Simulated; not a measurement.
```
! title: H-CC-F chair bilayer (AA) in a perpendicular field
! method: plane-wave DFT, PBEsol-D3(BJ), built-in PAW (and 9 further levels or steps)
! program: unnamed code
! settings of one run: cutoff 420 eV, 24×24×1 k-mesh, smearing width 0.05 eV, 2 layers, stack H-CC-F chair bilayer (AA)
! cost: 17 runs, 6.8 min in all on 4 threads of Arm Neoverse V1, shared host (the runs of this entry)
! notes: The program’s warnings: vacuum below Fermi and xc potential rough in thin density. Across the functionals the thickness runs from 11.26 to 12.25 Å; those runs use a coarser k-mesh, so they are to be compared with each other. There is no gap over 0.03 eV, with or without the field.
! gap without field: none
! work function, upper face: 1.85 eV
! step between the vacuum levels: -6.45 eV
! equivalent conductor thickness, atoms held: 11.8 Å
! equivalent conductor thickness, LDA: 11.3 Å
! equivalent conductor thickness, PBE: 11.7 Å
! equivalent conductor thickness, r2SCAN: 12.1 Å
! equivalent conductor thickness, HSE06: 12.2 Å
CELL_PARAMETERS angstrom
2.54531 0.00000 0.00000
-1.27266 2.20430 0.00000
0.00000 0.00000 26.07219
ATOMIC_POSITIONS crystal
F 0.66667 0.33333 0.34520
C 0.66667 0.33333 0.39756
C 0.33333 0.66667 0.41598
H 0.33333 0.66667 0.45839
F 0.66667 0.33333 0.54142
C 0.66667 0.33333 0.59417
C 0.33333 0.66667 0.61222
H 0.33333 0.66667 0.65480
```

[Logs are printed without paths, hosts, clocks, repeated set-up lines and the standing remarks that a program may print on its own settings, such as how far it seeks lower states.]

[Hosts, paths, dates, database ids (printed as entryN), source tags and the programs' standing remarks are cut or masked in the printed files.]

[Maps of the electrostatic potential energy from the program leave out the sawtooth potential of an applied field or a dipole correction, so their vacuum need not be flat; planar profiles and work functions include it.]
